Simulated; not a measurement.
Computed results, one entry a study.

```
Simulated STM of MoGe2N4, 3 layers, AA'
1.0
     2.99785    0.00000    0.00000
    -1.49892    2.59621    0.00000
     0.00000    0.00000   44.82277
N Ge Mo
12 6 3
Direct
  0.00000 0.00000 0.18964
  0.33333 0.66667 0.24569
  0.33333 0.66667 0.29985
  0.00000 0.00000 0.35567
  0.33333 0.66667 0.41711
  0.00000 0.00000 0.47293
  0.00000 0.00000 0.52707
  0.33333 0.66667 0.58289
  0.00000 0.00000 0.64433
  0.33333 0.66667 0.70015
  0.33333 0.66667 0.75431
  0.00000 0.00000 0.81036
  0.33333 0.66667 0.20385
  0.33333 0.66667 0.34165
  0.00000 0.00000 0.43113
  0.00000 0.00000 0.56887
  0.33333 0.66667 0.65835
  0.33333 0.66667 0.79615
  0.00000 0.00000 0.27277
  0.33333 0.66667 0.50000
  0.00000 0.00000 0.72723
# method: plane-wave DFT, PBE-D3(BJ), built-in PAW; Tersoff-Hamann images (and 1 further level or step)
# program: unnamed code
# settings of one run: cutoff 420 eV, 24×24×1 k-mesh, Fermi-Dirac occupations, smearing width 0.05 eV, surface MoGe2N4, 3 layers, AA', biases (-1, -1.5, -2.5, 1, 1.5, 2.5) V, heights (3.5) Å
# cost: 4 runs, 13 min in all on 4 threads of Arm Neoverse V2, shared host (the runs of this entry)
# notes: The program’s warnings: xc potential rough in thin density. Spin-orbit coupling is left out, which matters for the bands of elements this heavy. The outer anions sit over the metal atoms, one of several polytypes of such layers and not the lowest for every compound.
# filled states, sample bias -1 V, setpoint the mean density at 3.5 Å: corrugation 0.034 Å, highest over N
# filled states, sample bias -1.5 V, setpoint the mean density at 3.5 Å: corrugation 0.042 Å, highest over N
# filled states, sample bias -2.5 V, setpoint the mean density at 3.5 Å: corrugation 0.084 Å, highest over N
# empty states, sample bias +1 V, setpoint the mean density at 3.5 Å: corrugation 0.43 Å, highest over Ge
# empty states, sample bias +1.5 V, setpoint the mean density at 3.5 Å: corrugation 0.025 Å, highest over N
# empty states, sample bias +2.5 V, setpoint the mean density at 3.5 Å: corrugation 0.057 Å, highest over N
```

[Logs are printed without paths, hosts, clocks, repeated set-up lines and the standing remarks that a program may print on its own settings, such as how far it seeks lower states.]

[Hosts, paths, dates, database ids (printed as entryN), source tags and the programs' standing remarks are cut or masked in the printed files.]
